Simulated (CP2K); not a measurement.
# Inner-shell spectrum of acetylacetylene, part 2 of 2

Where do the core excitations of acetylacetylene lie (C K edge), and which settings decide that?

CP2K 2026.2; core excitations of acetylacetylene by linear-response TDDFT with core-valence separation.

So far. Step 2 (Geometry): The optimisation converged. Bond lengths (Å): C1–C2 1.214, C2–C3 1.456, C3–C4 1.510, C3–O5 1.230, C–H 1.071 to 1.100.

**4. GW2X correction, C K edge**

Level of this step: core excitations by linear-response TDDFT with core-valence separation, all-electron GAPW, PBEh(45%), GW2X correction of the core level (CP2K).

Changed: GW2X switched on. The orbitals of the earlier run with this functional and basis are copied in, so most of the SCF is skipped.

run.inp reads:

```
&GLOBAL
  PROJECT mol
  RUN_TYPE ENERGY
  PRINT_LEVEL LOW
  PREFERRED_DIAG_LIBRARY SCALAPACK
&END GLOBAL
&FORCE_EVAL
  &DFT
    BASIS_SET_FILE_NAME EMSL_BASIS_SETS
    POTENTIAL_FILE_NAME POTENTIAL
    AUTO_BASIS RI_XAS MEDIUM
    CHARGE 0
    &MGRID
      CUTOFF 300
      REL_CUTOFF 50
      NGRIDS 5
    &END MGRID
    &QS
      METHOD GAPW
    &END QS
    &POISSON
      PERIODIC NONE
      PSOLVER WAVELET
    &END POISSON
    &SCF
      SCF_GUESS RESTART
      EPS_SCF 1.0E-07
      MAX_SCF 60
    &END SCF
    &XC
      &XC_FUNCTIONAL
        &HYB_GGA_XC_PBEH
          _BETA 0.45
        &END HYB_GGA_XC_PBEH
      &END XC_FUNCTIONAL
      &HF
        FRACTION 0.45
        &MEMORY
          MAX_MEMORY 4800
        &END MEMORY
      &END HF
    &END XC
    &XAS_TDP
      &DONOR_STATES
        DEFINE_EXCITED BY_INDEX
        ATOM_LIST 1 2 3 4
        STATE_TYPES 1s 1s 1s 1s
        N_SEARCH 5
        LOCALIZE
      &END DONOR_STATES
      TAMM_DANCOFF T
      N_EXCITED 30
      GRID C 150 200
      &KERNEL
        RI_REGION 3
        &XC_FUNCTIONAL
          &HYB_GGA_XC_PBEH
            _BETA 0.45
          &END HYB_GGA_XC_PBEH
        &END XC_FUNCTIONAL
        &EXACT_EXCHANGE
          FRACTION 0.45
        &END EXACT_EXCHANGE
      &END KERNEL
      &GW2X
      &END GW2X
    &END XAS_TDP
    &LOCALIZE
    &END LOCALIZE
  &END DFT
  &SUBSYS
    &CELL
      ABC 14 14 14
      PERIODIC NONE
    &END CELL
    &TOPOLOGY
      &CENTER_COORDINATES
      &END CENTER_COORDINATES
    &END TOPOLOGY
    &COORD
      C     2.203525    0.628041   -0.135310
      C     1.159866    0.040524    0.065650
      C    -0.084940   -0.674445    0.307711
      C    -1.354923    0.028269   -0.108181
      O    -0.071452   -1.790171    0.825086
      H     3.134129    1.129599   -0.305186
      H    -1.440570    0.994698    0.409956
      H    -1.327895    0.247460   -1.185836
      H    -2.217740   -0.603975    0.126109
    &END COORD
    &KIND C
      BASIS_SET aug-cc-pVDZ
      POTENTIAL ALL
    &END KIND
    &KIND O
      BASIS_SET aug-cc-pVDZ
      POTENTIAL ALL
    &END KIND
    &KIND H
      BASIS_SET aug-cc-pVDZ
      POTENTIAL ALL
    &END KIND
  &END SUBSYS
&END FORCE_EVAL
```

On the command line:

```sh
$ OMP_NUM_THREADS=2 cp2k.psmp -i run.inp -o run.out
```

Numbers of over 12 decimals in the logs are rounded to 6 here.

The program printed:

```text
 [... SCF ...]
 Total energy:                                              -229.741602
 [...]
  # Start of calculations for donor state of type 1s for atom   2 of kind C
    The following localized MO(s) have been associated with the donor state(s)
    based on the overlap with the components of a minimal STO basis:
                                             Spin   MO index     overlap(sum)
                                                1          4          0.98629
    The next best overlap for spin 1 is 0.00000 for MO with index    1
    Mulliken population analysis retricted to the associated MO(s) yields:
                                                  Spin  MO index     charge
                                                     1         4      0.985
    - GW2X correction for donor MO with spin  1 and MO index    4:
                             iteration                convergence (eV)
                                     1                       11.166498
                                     2                        1.981962
                                     3                        0.025774
                                     4                        0.000004
      Final GW2X shift for this donor MO (eV):   5.947754
    Calculations done:
    First singlet XAS excitation energy (eV):                287.138484
    Ionization potentials for XPS (GW2X):                    292.715737
  # Start of calculations for donor state of type 1s for atom   3 of kind C
    The following localized MO(s) have been associated with the donor state(s)
    based on the overlap with the components of a minimal STO basis:
                                             Spin   MO index     overlap(sum)
                                                1          2          0.99042
    The next best overlap for spin 1 is 0.00000 for MO with index    1
    Mulliken population analysis retricted to the associated MO(s) yields:
                                                  Spin  MO index     charge
                                                     1         2      0.990
    - GW2X correction for donor MO with spin  1 and MO index    2:
                             iteration                convergence (eV)
[...]
Final GW2X shift for this donor MO (eV):   6.531452
    Calculations done:
    First singlet XAS excitation energy (eV):                288.590429
    Ionization potentials for XPS (GW2X):                    295.944694
  # Computing the RI 3-center Exchange integrals for batch    2(/   2) of 2 atoms of kind: C
  # Start of calculations for donor state of type 1s for atom   1 of kind C
    The following localized MO(s) have been associated with the donor state(s)
    based on the overlap with the components of a minimal STO basis:
                                             Spin   MO index     overlap(sum)
                                                1          3          0.98393
    The next best overlap for spin 1 is 0.00000 for MO with index    1
    Mulliken population analysis retricted to the associated MO(s) yields:
                                                  Spin  MO index     charge
                                                     1         3      0.983
    - GW2X correction for donor MO with spin  1 and MO index    3:
                             iteration                convergence (eV)
[...]
Final GW2X shift for this donor MO (eV):   6.071574
    Calculations done:
    First singlet XAS excitation energy (eV):                287.071069
    Ionization potentials for XPS (GW2X):                    293.019110
  # Start of calculations for donor state of type 1s for atom   4 of kind C
    The following localized MO(s) have been associated with the donor state(s)
    based on the overlap with the components of a minimal STO basis:
                                             Spin   MO index     overlap(sum)
                                                1          5          0.99062
    The next best overlap for spin 1 is 0.00000 for MO with index    1
    Mulliken population analysis retricted to the associated MO(s) yields:
                                                  Spin  MO index     charge
                                                     1         5      0.990
    - GW2X correction for donor MO with spin  1 and MO index    5:
                             iteration                convergence (eV)
[...]
2                        1.344364
                                     3                        0.009139
      Final GW2X shift for this donor MO (eV):   6.434361
    Calculations done:
    First singlet XAS excitation energy (eV):                288.627512
    Ionization potentials for XPS (GW2X):                    292.832945
  !===========================================================================!
  !     End of TDDFPT driven X-rays absorption spectroscopy calculations      !
  !===========================================================================!
 ENERGY| Total FORCE_EVAL ( QS ) energy [hartree]           -228.602579
```

Elapsed: 29 s, on 2 threads of Arm Neoverse V1, shared host; peak memory 1.8 GiB.

The closing ENERGY line (-228.603 Ha) differs from the SCF total energy (-229.742 Ha); it is printed after the GW2X step and isn't used here.

Against PBEh(45%) in aug-cc-pVDZ, the leading lines move by +6.07 eV (C1, to 287.07), +5.95 eV (C2, to 287.14), +6.53 eV (C3, to 288.59) and +6.43 eV (C4, to 291.29).

```
atom  GW2X shift (eV)  core ionisation energy (eV)  leading line (eV)  term value (eV)
  C1             6.07                       293.02             287.07             5.95
  C2             5.95                       292.72             287.14             5.58
  C3             6.53                       295.94             288.59             7.35
  C4             6.43                       292.83             291.29             1.54
```

**5. Another functional, C K edge**

Changed: functional from PBEh(45%) to PBEh(60%).

run.inp reads:

```
&GLOBAL
  PROJECT mol
  RUN_TYPE ENERGY
  PRINT_LEVEL LOW
  PREFERRED_DIAG_LIBRARY SCALAPACK
&END GLOBAL
&FORCE_EVAL
  &DFT
    BASIS_SET_FILE_NAME EMSL_BASIS_SETS
    POTENTIAL_FILE_NAME POTENTIAL
    AUTO_BASIS RI_XAS MEDIUM
    CHARGE 0
    &MGRID
      CUTOFF 300
      REL_CUTOFF 50
      NGRIDS 5
    &END MGRID
    &QS
      METHOD GAPW
    &END QS
    &POISSON
      PERIODIC NONE
      PSOLVER WAVELET
    &END POISSON
    &SCF
      SCF_GUESS ATOMIC
      EPS_SCF 1.0E-07
      MAX_SCF 60
    &END SCF
    &XC
      &XC_FUNCTIONAL
        &HYB_GGA_XC_PBEH
          _BETA 0.60
        &END HYB_GGA_XC_PBEH
      &END XC_FUNCTIONAL
      &HF
        FRACTION 0.6
        &MEMORY
          MAX_MEMORY 4800
        &END MEMORY
      &END HF
    &END XC
    &XAS_TDP
      &DONOR_STATES
        DEFINE_EXCITED BY_INDEX
        ATOM_LIST 1 2 3 4
        STATE_TYPES 1s 1s 1s 1s
        N_SEARCH 5
        LOCALIZE
      &END DONOR_STATES
      TAMM_DANCOFF T
      N_EXCITED 30
      GRID C 150 200
      &KERNEL
        RI_REGION 3
        &XC_FUNCTIONAL
          &HYB_GGA_XC_PBEH
            _BETA 0.60
          &END HYB_GGA_XC_PBEH
        &END XC_FUNCTIONAL
        &EXACT_EXCHANGE
          FRACTION 0.6
        &END EXACT_EXCHANGE
      &END KERNEL
    &END XAS_TDP
    &LOCALIZE
    &END LOCALIZE
  &END DFT
  &SUBSYS
    &CELL
      ABC 14 14 14
      PERIODIC NONE
    &END CELL
    &TOPOLOGY
      &CENTER_COORDINATES
      &END CENTER_COORDINATES
    &END TOPOLOGY
    &COORD
      C     2.203525    0.628041   -0.135310
      C     1.159866    0.040524    0.065650
      C    -0.084940   -0.674445    0.307711
      C    -1.354923    0.028269   -0.108181
      O    -0.071452   -1.790171    0.825086
      H     3.134129    1.129599   -0.305186
      H    -1.440570    0.994698    0.409956
      H    -1.327895    0.247460   -1.185836
      H    -2.217740   -0.603975    0.126109
    &END COORD
    &KIND C
      BASIS_SET aug-cc-pVDZ
      POTENTIAL ALL
    &END KIND
    &KIND O
      BASIS_SET aug-cc-pVDZ
      POTENTIAL ALL
    &END KIND
    &KIND H
      BASIS_SET aug-cc-pVDZ
      POTENTIAL ALL
    &END KIND
  &END SUBSYS
&END FORCE_EVAL
```

The program printed:

```text
 [... SCF ...]
 Total energy:                                              -229.752207
 [...]
  # Start of calculations for donor state of type 1s for atom   2 of kind C
    The following localized MO(s) have been associated with the donor state(s)
    based on the overlap with the components of a minimal STO basis:
                                             Spin   MO index     overlap(sum)
                                                1          4          0.98819
[...]
Mulliken population analysis retricted to the associated MO(s) yields:
                                                  Spin  MO index     charge
                                                     1         5      0.992
    Calculations done:
    First singlet XAS excitation energy (eV):                287.261227
  !===========================================================================!
  !     End of TDDFPT driven X-rays absorption spectroscopy calculations      !
  !===========================================================================!
 ENERGY| Total FORCE_EVAL ( QS ) energy [hartree]           -229.752207
```

Elapsed: 87 s, on 2 threads; peak memory 1.8 GiB.

Against PBEh(45%) in aug-cc-pVDZ, the leading lines move by +4.09 eV (C1, to 285.09), +4.34 eV (C2, to 285.53), +3.73 eV (C3, to 285.79) and +4.51 eV (C4, to 289.37); the strength of C1's goes from 0.0471 to 0.0567. The next line of C1 over the strength cut lies 1.36 eV higher, against 1.44.

**6. Another basis, C K edge**

Changed: basis from aug-cc-pVDZ to aug-pc-1.

run.inp reads:

```
&GLOBAL
  PROJECT mol
  RUN_TYPE ENERGY
  PRINT_LEVEL LOW
  PREFERRED_DIAG_LIBRARY SCALAPACK
&END GLOBAL
&FORCE_EVAL
  &DFT
    BASIS_SET_FILE_NAME EMSL_BASIS_SETS
    POTENTIAL_FILE_NAME POTENTIAL
    AUTO_BASIS RI_XAS MEDIUM
    CHARGE 0
    &MGRID
      CUTOFF 300
      REL_CUTOFF 50
      NGRIDS 5
    &END MGRID
    &QS
      METHOD GAPW
    &END QS
    &POISSON
      PERIODIC NONE
      PSOLVER WAVELET
    &END POISSON
    &SCF
      SCF_GUESS ATOMIC
      EPS_SCF 1.0E-07
      MAX_SCF 60
    &END SCF
    &XC
      &XC_FUNCTIONAL
        &HYB_GGA_XC_PBEH
          _BETA 0.45
        &END HYB_GGA_XC_PBEH
      &END XC_FUNCTIONAL
      &HF
        FRACTION 0.45
        &MEMORY
          MAX_MEMORY 4800
        &END MEMORY
      &END HF
    &END XC
    &XAS_TDP
      &DONOR_STATES
        DEFINE_EXCITED BY_INDEX
        ATOM_LIST 1 2 3 4
        STATE_TYPES 1s 1s 1s 1s
        N_SEARCH 5
        LOCALIZE
      &END DONOR_STATES
      TAMM_DANCOFF T
      N_EXCITED 30
      GRID C 150 200
      &KERNEL
        RI_REGION 3
        &XC_FUNCTIONAL
          &HYB_GGA_XC_PBEH
            _BETA 0.45
          &END HYB_GGA_XC_PBEH
        &END XC_FUNCTIONAL
        &EXACT_EXCHANGE
          FRACTION 0.45
        &END EXACT_EXCHANGE
      &END KERNEL
    &END XAS_TDP
    &LOCALIZE
    &END LOCALIZE
  &END DFT
  &SUBSYS
    &CELL
      ABC 14 14 14
      PERIODIC NONE
    &END CELL
    &TOPOLOGY
      &CENTER_COORDINATES
      &END CENTER_COORDINATES
    &END TOPOLOGY
    &COORD
      C     2.203525    0.628041   -0.135310
      C     1.159866    0.040524    0.065650
      C    -0.084940   -0.674445    0.307711
      C    -1.354923    0.028269   -0.108181
      O    -0.071452   -1.790171    0.825086
      H     3.134129    1.129599   -0.305186
      H    -1.440570    0.994698    0.409956
      H    -1.327895    0.247460   -1.185836
      H    -2.217740   -0.603975    0.126109
    &END COORD
    &KIND C
      BASIS_SET aug-pc-1
      POTENTIAL ALL
    &END KIND
    &KIND O
      BASIS_SET aug-pc-1
      POTENTIAL ALL
    &END KIND
    &KIND H
      BASIS_SET aug-pc-1
      POTENTIAL ALL
    &END KIND
  &END SUBSYS
&END FORCE_EVAL
```

The program printed:

```text
 [... SCF ...]
 Total energy:                                              -229.677516
 [...]
  # Start of calculations for donor state of type 1s for atom   2 of kind C
    The following localized MO(s) have been associated with the donor state(s)
    based on the overlap with the components of a minimal STO basis:
                                             Spin   MO index     overlap(sum)
                                                1          4          0.99047
[...]
Mulliken population analysis retricted to the associated MO(s) yields:
                                                  Spin  MO index     charge
                                                     1         5      0.995
    Calculations done:
    First singlet XAS excitation energy (eV):                281.918215
  !===========================================================================!
  !     End of TDDFPT driven X-rays absorption spectroscopy calculations      !
  !===========================================================================!
 ENERGY| Total FORCE_EVAL ( QS ) energy [hartree]           -229.677516
```

It took 92 s on 2 threads; peak memory 1.8 GiB.

Against PBEh(45%) in aug-cc-pVDZ, the leading lines move by -0.27 eV (C1, to 280.73), -0.28 eV (C2, to 280.91), -0.28 eV (C3, to 281.78) and -0.27 eV (C4, to 284.59); the strength of C1's goes from 0.0471 to 0.0490.

```csv
atom,energy (eV),states,"strength, one atom"
C1 (bonded to C and H),280.73,1,0.0490
,282.18,1,0.0498
,284.62,1,0.0068
,285.22,1,0.0049
C2 (bonded to 2 C),280.91,1,0.0226
,281.76,1,0.0561
,284.46,1,0.0374
,285.90,1,0.0025
C3 (bonded to 2 C and O),281.78,1,0.0662
,286.98,1,0.0022
,287.44,1,0.0026
,288.05,1,0.0111
C4 (bonded to C and 3 H),283.85,1,0.0076
,284.59,1,0.0267
,284.63,1,0.0118
,285.04,1,0.0142
```

**7. A changed run, C K edge**

In this try the input is made faulty on purpose, to show what that does.

run.inp reads:

```
&GLOBAL
  PROJECT mol
  RUN_TYPE ENERGY
  PRINT_LEVEL LOW
  PREFERRED_DIAG_LIBRARY SCALAPACK
&END GLOBAL
&FORCE_EVAL
  &DFT
    BASIS_SET_FILE_NAME EMSL_BASIS_SETS
    POTENTIAL_FILE_NAME POTENTIAL
    AUTO_BASIS RI_XAS MEDIUM
    CHARGE 0
    &MGRID
      CUTOFF 300
      REL_CUTOFF 50
      NGRIDS 5
    &END MGRID
    &QS
      METHOD GAPW
    &END QS
    &POISSON
      PERIODIC NONE
      PSOLVER WAVELET
    &END POISSON
    &SCF
      SCF_GUESS ATOMIC
      EPS_SCF 1.0E-07
      MAX_SCF 60
    &END SCF
    &XC
      &XC_FUNCTIONAL
        &HYB_GGA_XC_PBEH
          _BETA 0.45
        &END HYB_GGA_XC_PBEH
      &END XC_FUNCTIONAL
      &HF
        FRACTION 0.45
        &MEMORY
          MAX_MEMORY 4800
        &END MEMORY
      &END HF
    &END XC
    &XAS_TDP
      &DONOR_STATES
        DEFINE_EXCITED BY_INDEX
        ATOM_LIST 1 2 3 4
        STATE_TYPES 1s 1s 1s 1s
        N_SEARCH 5
        LOCALIZE
      &END DONOR_STATES
      TAMM_DANCOFF T
      N_EXCITED 30
      GRID C 150 200
      &KERNEL
        RI_REGION 3
        &XC_FUNCTIONAL
          &HYB_GGA_XC_PBEH
            _BETA 0.45
          &END HYB_GGA_XC_PBEH
        &END XC_FUNCTIONAL
        &EXACT_EXCHANGE
          FRACTION 0.45
        &END EXACT_EXCHANGE
      &END KERNEL
    &END XAS_TDP
    &LOCALIZE
    &END LOCALIZE
  &END DFT
  &SUBSYS
    &CELL
      ABC 14 14 14
      PERIODIC NONE
    &END CELL
    &TOPOLOGY
      &CENTER_COORDINATES
      &END CENTER_COORDINATES
    &END TOPOLOGY
    &COORD
      C     2.203525    0.628041   -0.135310
      C     1.159866    0.040524    0.065650
      C    -0.084940   -0.674445    0.307711
      C    -1.354923    0.028269   -0.108181
      O    -0.071452   -1.790171    0.825086
      H     3.134129    1.129599   -0.305186
      H    -1.440570    0.994698    0.409956
      H    -1.327895    0.247460   -1.185836
      H    -2.217740   -0.603975    0.126109
    &END COORD
    &KIND C
      BASIS_SET 3-21G*
      POTENTIAL ALL
    &END KIND
    &KIND O
      BASIS_SET 3-21G*
      POTENTIAL ALL
    &END KIND
    &KIND H
      BASIS_SET 3-21G*
      POTENTIAL ALL
    &END KIND
  &END SUBSYS
&END FORCE_EVAL
```

The program printed:

```text
 [... SCF ...]
 Total energy:                                              -228.444000
 [...]
  # Start of calculations for donor state of type 1s for atom   2 of kind C
    The following localized MO(s) have been associated with the donor state(s)
    based on the overlap with the components of a minimal STO basis:
                                             Spin   MO index     overlap(sum)
                                                1          4          0.98975
[...]
Mulliken population analysis retricted to the associated MO(s) yields:
                                                  Spin  MO index     charge
                                                     1         5      0.992
    Calculations done:
    First singlet XAS excitation energy (eV):                280.942722
  !===========================================================================!
  !     End of TDDFPT driven X-rays absorption spectroscopy calculations      !
  !===========================================================================!
 ENERGY| Total FORCE_EVAL ( QS ) energy [hartree]           -228.444000
```

Elapsed: 49 s, on 2 threads; peak memory 1.5 GiB.

The input has a fault: the basis is far too small. Against PBEh(45%) in aug-cc-pVDZ, the leading lines move by -1.25 eV (C1, to 279.75), -1.11 eV (C2, to 280.08), -1.18 eV (C3, to 280.88) and -0.58 eV (C4, to 284.28). The next line of C1 over the strength cut lies 1.34 eV higher, against 1.44.

| atom | energy (eV) | states | strength, one atom |
| --- | --- | --- | --- |
| C1 (bonded to C and H) | 279.75 | 1 | 0.0452 |
|  | 281.09 | 1 | 0.0482 |
|  | 284.83 | 1 | 0.0145 |
|  | 285.42 | 1 | 0.0073 |
| C2 (bonded to 2 C) | 280.08 | 1 | 0.0224 |
|  | 280.82 | 1 | 0.0509 |
|  | 283.72 | 1 | 0.0332 |
|  | 287.59 | 1 | 0.0216 |
| C3 (bonded to 2 C and O) | 280.88 | 1 | 0.0586 |
|  | 287.42 | 1 | 0.0123 |
|  | 288.69 | 1 | 0.0282 |
|  | 289.62 | 1 | 0.0121 |
| C4 (bonded to C and 3 H) | 283.89 | 1 | 0.0088 |
|  | 284.28 | 1 | 0.0344 |
|  | 284.59 | 1 | 0.0204 |
|  | 284.85 | 1 | 0.0452 |

**8. The C K edge level by level**

| level | exact exchange (%) | C1 (eV) | C2 (eV) | C3 (eV) | C4 (eV) |
| --- | --- | --- | --- | --- | --- |
| PBEh(45%) | 45 | 281.00 | 281.19 | 282.06 | 284.86* |
| PBEh(60%) | 60 | 285.09 | 285.53 | 285.79 | 289.37* |
| PBEh(45%) + GW2X | 45 | 287.07 | 287.14 | 288.59 | 291.29* |

Leading lines; a star marks one with a weaker line over the strength cut below it.

**9. Summary of results**

```
C 1s ionisation energy, PBEh(45%) + GW2X  : C1 293.02, C2 292.72, C3 295.94 and C4 292.83 eV
C K edge, leading lines, PBEh(45%) + GW2X : C1 287.07 eV, C2 287.14 eV, C3 288.59 eV and C4 291.29 eV
```

What this shows: At the C K edge the leading line of C1 moves from 281.0 eV (PBEh(45%)) to 285.1 eV (PBEh(60%)); with GW2X it lies at 287.1 eV (PBEh(45%)). At PBEh(45%) + GW2X the leading lines run from C1 (bonded to C and H) to C4 (bonded to C and 3 H) over 4.22 eV. Lines are vertical, at one geometry, with no vibrational structure. GW2X ionisation energies and lines can be off by 1 to 2 eV either way, and a good line position may hide errors that cancel. These values hold no scalar relativity, about 0.1 eV for C 1s. Rydberg lines, and the discretised continuum above threshold, depend on the basis and the box.

[Banner, clock and machine lines of the logs are left out without a mark of their own.]

[Logs are printed without paths, hosts, clocks, repeated set-up lines and the standing remarks that a program may print on its own settings, such as how far it seeks lower states.]

[Hosts, paths, dates, database ids (printed as entryN), source tags and the programs' standing remarks are cut or masked in the printed files.]
